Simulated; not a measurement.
# The puckered GeS bilayer (AB) under a gate, part 2 of 2

Wanted: Fermi level and gate voltage of the puckered GeS bilayer (AB) as it is charged.

Plane-wave DFT, PBE-D3(BJ), built-in PAW.

So far. Step 10 (Gated layer, added electrons -6×10¹³ per cm²): Against the uncharged case this takes -5.08 V.

## 11. Gated layer, added electrons -10×10¹³ per cm²

The input, input.yaml:

```yaml
crystal:
  lattice:
    - [4.2950405118, 0.0, 0.0]
    - [0.0, 3.6931385888, 0.0]
    - [0.0, 0.0, 45.8677826762]
  atoms:
    - { symbol: Ge, position: [0.0584105819, 0.0, 0.4131440173] }
    - { symbol: S, position: [0.4382972703, 0.5, 0.4181388655] }
    - { symbol: S, position: [0.9409356004, 0.0, 0.4646178516] }
    - { symbol: Ge, position: [0.5623565474, 0.5, 0.4699331115] }
    - { symbol: Ge, position: [0.0623565474, 0.5, 0.5300668885] }
    - { symbol: S, position: [0.4409356004, 0.0, 0.5353821484] }
    - { symbol: S, position: [0.9382972703, 0.5, 0.5818611345] }
    - { symbol: Ge, position: [0.5584105819, 0.0, 0.5868559827] }
  periodic: [true, true, false]
  symmetry: { detect: true }
total_charge: 0.158622
kpoints:
  mp_grid: { grid: [32, 40, 1] }
  band_path:
    path:
      - [0, 0, 0]
      - [0.5, 0, 0]
      - [0.5, 0.5, 0]
      - [0, 0, 0]
      - [0, 0.5, 0]
      - [0.5, 0.5, 0]
    npoints: 16
hamiltonian:
  xc: pbe
  dispersion: d3bj
scf:
  occupations: { method: fermi_dirac, width: 0.02585 }
  convergence: { dr2_threshold: 1.0e-10 }
output:
  forces: true
  eigenvalues: true
  dos: { projected: true, e_range: [-3, 3], de: 0.01 }
  write_potential: true
  write_density: true
  volumetric_format: npy
  elf: true
external_charges:
  - { charge: 0, barrier: 10, axis: 3, height: 30.418, sigma: 0.25 }
  - { charge: -0.158622, axis: 3, height: 31.918, sigma: 0.5 }
```

On the command line:

```
$ dft run input.yaml --threads 4 --pin off --max-ram 16384MiB --backend cpu --events-out ev --progress --plain --runs-dir out
```

The job ended after 3.7 min (4 threads of Intel Xeon Platinum 8559C (Emerald Rapids), shared host; peak memory 6.9 GiB; 15 min of CPU time).

The density of states has structure finer than the step of the table below, so its rows give means over 0.2 eV, whole bins alone (the curve runs from -3 to 1.99 eV). Peaks (eV: height): -2.41: 7.43, -2.19: 7.94, -1.90: 7.40, -1.06: 9.46, -0.82: 8.37, -0.59: 8.10, -0.28: 9.78.

The density of states by energy, zero at the Fermi level; means over each step:

```tsv
energy (eV)	density of states (states/eV a cell)
-2.8	4.59
-2.6	5.43
-2.4	6.72
-2.2	6.40
-2.0	6.11
-1.8	4.87
-1.6	3.02
-1.4	2.42
-1.2	6.12
-1.0	6.25
-0.8	6.56
-0.6	5.87
-0.4	4.40
-0.2	3.42
0.0	1.61
0.2	0.0263
0.4	0
0.6	0
0.8	0
1.0	0
1.2	0
1.4	0
1.6	0.611
1.8	2.37
```

Against the uncharged case this takes -8.00 V.

## 12. The series together

This step: plane-wave DFT, PBE-D3(BJ), built-in PAW; charging by gates.

The potential behind each gate is read from every run and counted from the uncharged case.

Voltage on the gate against the layer's Fermi level, from the uncharged case. Table of gate voltage by added electrons:

```tsv
added electrons (10¹³ per cm²)	gate voltage (V)
-10.00	-8.00
-6.00	-5.08
-3.00	-2.90
-1.00	-1.43
0.00	0
1.00	1.41
3.00	2.82
6.00	4.81
10.00	7.25
```

Charge step over voltage step between neighbouring densities. The total capacitance by added electrons:

```tsv
added electrons (10¹³ per cm²)	total capacitance (µF/cm²)
-8.00	2.19
-4.50	2.20
-2.00	2.19
-0.50	1.12
0.50	1.13
2.00	2.28
4.50	2.41
8.00	2.63
```

Work function of the face away from the gate. The work function of the far face by added electrons:

```tsv
added electrons (1e13 /cm²)	work function of the far face (eV)
-10.00	4.88
-6.00	4.88
-3.00	4.88
-1.00	4.88
0.00	4.18
1.00	3.52
3.00	3.56
6.00	3.64
10.00	3.72
```

By hand: 10¹³ electrons per cm² are 0.001 e/Å², which by Gauss's law end a field of 0.181 V/Å. At 10×10¹³ holes per cm² the field towards a gate is 1.810 V/Å, which over the 5 Å from the outer atoms would drop 9.05 V; the run needs 8.00 V.

## 13. The same run with other settings

This step: plane-wave DFT, PBE-D3(BJ), built-in PAW.

A run with a changed input: it repeats the earlier run at 1 × 10¹³ added electrons per cm² with scf.n_extra_bands to 8 and basis.ecutwfc to 25.7 Ry.

input.yaml, the sections that differ from step 11:

```yaml
total_charge: -0.015862
kpoints:
  mp_grid: { grid: [32, 40, 1] }
scf:
  occupations: { method: fermi_dirac, width: 0.02585 }
  convergence: { dr2_threshold: 1.0e-10 }
  n_extra_bands: 8
output:
  forces: true
  eigenvalues: true
  write_potential: true
  write_density: true
  volumetric_format: npy
external_charges:
  - { charge: 0, barrier: 10, axis: 3, height: 30.418, sigma: 0.25 }
  - { charge: 0.015862, axis: 3, height: 31.918, sigma: 0.5 }
basis:
  ecutwfc: "25.7 Ry"
# crystal, hamiltonian: as in step 11
```

Wall time 2.5 min (4 threads); peak memory 5.4 GiB; 9.8 min of CPU time.

```tsv
quantity	this run	earlier run	difference
potential beyond the upper barrier and gate, less the barrier, from the Fermi level (eV)	2.737	2.737	1.1e-5
```

Nothing in the table moves by 0.01 in its unit.

The change did no harm here.

## 14. The same run with other settings

Another changed input: it repeats the earlier run at 1 × 10¹³ added electrons per cm² with kpoints.mp_grid.grid from [32, 40, 1] to [21, 27, 1].

Edit input.yaml of step 13 so:

```diff
@@ -18,3 +18,3 @@
 kpoints:
-  mp_grid: { grid: [32, 40, 1] }
+  mp_grid: { grid: [21, 27, 1] }
 hamiltonian:
@@ -25,3 +25,2 @@
   convergence: { dr2_threshold: 1.0e-10 }
-  n_extra_bands: 8
 output:
@@ -35,3 +34 @@
   - { charge: 0.015862, axis: 3, height: 31.918, sigma: 0.5 }
-basis:
-  ecutwfc: "25.7 Ry"
```

The job ended after 88 s (4 threads; peak memory 3.6 GiB).

```tsv
quantity	this run	earlier run	difference
potential beyond the upper barrier and gate, less the barrier, from the Fermi level (eV)	2.737	2.737	1.2e-5
```

Nothing in the table moves by 0.01 in its unit.

The change did no harm here.

## 15. Summary of results

| Property | Result |
| --- | --- |
| gap with uncharged gates | 1.44 eV |
| gate voltage at 10×10¹³ holes per cm² | -8.00 V |
| gate voltage at 10×10¹³ electrons per cm² | +7.25 V |
| total capacitance near 8×10¹³ holes per cm² | 2.19 µF/cm² |

What this shows: Putting 10×10¹³ holes per cm² on the layer takes -8.00 V on the gate; how far the Fermi level moves against the bands is taken for single layers without spin and with an even electron count alone. Between the first holes and the first electrons the voltage runs over 2.85 V: the drop across the plates for that charge, plus the way of the Fermi level through the region of the 1.44 eV gap. The zero of the voltage lies where the smearing puts the uncharged Fermi level. Plates 5 Å apart would give 1.77 µF/cm² in vacuum; the computed total runs from 1.1 to 2.63 µF/cm². A value over that of the plates means that the screening charge has its centre outside the outer atoms; a low density of states works the other way. Few carriers sample few k-points, so the slopes at the lowest densities depend on the mesh and on the temperature. The gates are charged sheets behind model barriers, not atoms. Spin-orbit coupling is left out.

[Logs are printed without paths, hosts, clocks, repeated set-up lines and the standing remarks that a program may print on its own settings, such as how far it seeks lower states.]

[Hosts, paths, dates, database ids (printed as entryN), source tags and the programs' standing remarks are cut or masked in the printed files.]

[Maps of the electrostatic potential energy from the program leave out the sawtooth potential of an applied field or a dipole correction, so their vacuum need not be flat; planar profiles and work functions include it.]

[The density of states shown here was stored with 400 of the rows of the run's finer table, so its peaks can read low, often by over a quarter, or be missed, and its means over a window can be off by a tenth or more.]
